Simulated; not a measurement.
Computed results, one entry a study.

```
! title: Stack of 1T-SbSBr under In2Se2, shifted by two thirds of the diagonal in a perpendicular field
! method: plane-wave DFT, PBE-D3(BJ), built-in PAW (and 3 further levels or steps)
! program: unnamed code
! settings of one run: cutoff 420 eV, 12×12×1 k-mesh, smearing width 0.05 eV, 2 layers, stack of 1T-SbSBr under In2Se2, shifted by two thirds of the diagonal
! cost: 11 runs, 28 min in all on 4 threads of Arm Neoverse N1, shared host (the runs of this entry)
! notes: The program’s warnings: xc potential rough in thin density. Semilocal functionals give gaps that are too small, and excitons are not included. The field series itself is without spin-orbit coupling.
! gap without field: 0.933 eV
! ionisation energy, upper face: 5.71 eV
! electron affinity, upper face: 4.78 eV
! step between the vacuum levels: -0.136 eV
! equivalent conductor thickness, atoms held: 12.4 Å
! largest split over 2k that stays linear in k at -0.2 V/Å: 1.02 eV Å
CELL_PARAMETERS angstrom
3.99511 0.00000 0.00000
-1.99756 3.45987 0.00000
0.00000 0.00000 29.52402
ATOMIC_POSITIONS crystal
Br 0.66667 0.33333 0.30484
Sb 0.00000 0.00000 0.36972
S 0.33333 0.66667 0.41589
Se 0.00000 0.00000 0.51194
In 0.66667 0.33333 0.55616
In 0.66667 0.33333 0.65072
Se 0.00000 0.00000 0.69516
```

[Logs are printed without paths, hosts, clocks, repeated set-up lines and the standing remarks that a program may print on its own settings, such as how far it seeks lower states.]

[Hosts, paths, dates, database ids (printed as entryN), source tags and the programs' standing remarks are cut or masked in the printed files.]

[Maps of the electrostatic potential energy from the program leave out the sawtooth potential of an applied field or a dipole correction, so their vacuum need not be flat; planar profiles and work functions include it.]
